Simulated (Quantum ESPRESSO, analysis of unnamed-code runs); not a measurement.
Computed results, one entry a study.

SiC (P6_3mc):V_Si (Si site 1), the line between charges 0/−1 (Quantum ESPRESSO). The cell holds 96 atoms: 47 Si, 48 C and 1 V. Its edges and angles: a = 10.714 Å, b = 10.714 Å, c = 10.126 Å, α = 90.0°, β = 90.0°, γ = 120.0°. It derives from SiC. Nearest the centre at fractional (0.500, 0.500, 0.500): V73 at 0.08 Å, C88 at 1.97 Å, C67 at 2.03 Å, C92 at 2.03 Å, C45 at 2.04 Å, Si80 at 3.10 Å, Si9 at 3.10 Å, Si79 at 3.10 Å. The cell carries charge −1. The calculation used Quantum ESPRESSO plane-wave DFT, PBE, GBRV 1.5 PBE potentials; relaxation of all atoms of a defect supercell at fixed charge in a uniform background (and 2 further levels or steps) in Quantum ESPRESSO 7.5 and analysis of the unnamed code runs 0.2.0, with cutoff 612.256 eV, 206 bands, valence V: 13.0, C: 4.0, Si: 4.0 e, potential kinds V: us, C: us, Si: us in one of its runs. The ΔQ is 0.58 amu½ Å, the relaxation energy of charge 0 is 0.16 eV and the relaxation energy of charge minus 1 is 0.14 eV. The Huang–Rhys factor of charge minus 1 is 2.4. It took 12 runs, 40 min in all on 8 MPI ranks of Arm Neoverse V2, shared host (the runs of this entry). The change of charge moves the atoms by ΔQ = 0.58 amu½ Å, and the cell's lattice takes up 0.16 eV (charge 0) and 0.14 eV (charge −1). From the minimum of charge −1 to that of charge 0 the largest moves are 0.05 to 0.06 Å, by 3 C atoms, 2.0 Å from the defect's centre. The cell carries charge −1 in a uniform background. The program's warnings: negative rho. These are differences at fixed charge from uncorrected cell energies; ions beyond the cell can't answer, so in an ionic host they are too small. No level is placed here, since that needs the host's edges and a correction. Limits: one start from small random displacements, which can miss a deeper distorted minimum; one cell of 96 atoms at the zone centre, images 10.1 Å apart; that one point can miss the host's band edges, so a level near an edge may be bound by the sampling alone; PBE makes the gap too small and tends to spread out bound carriers.

[Hosts, paths, dates, database ids (printed as entryN), source tags and the programs' standing remarks are cut or masked in the printed files.]
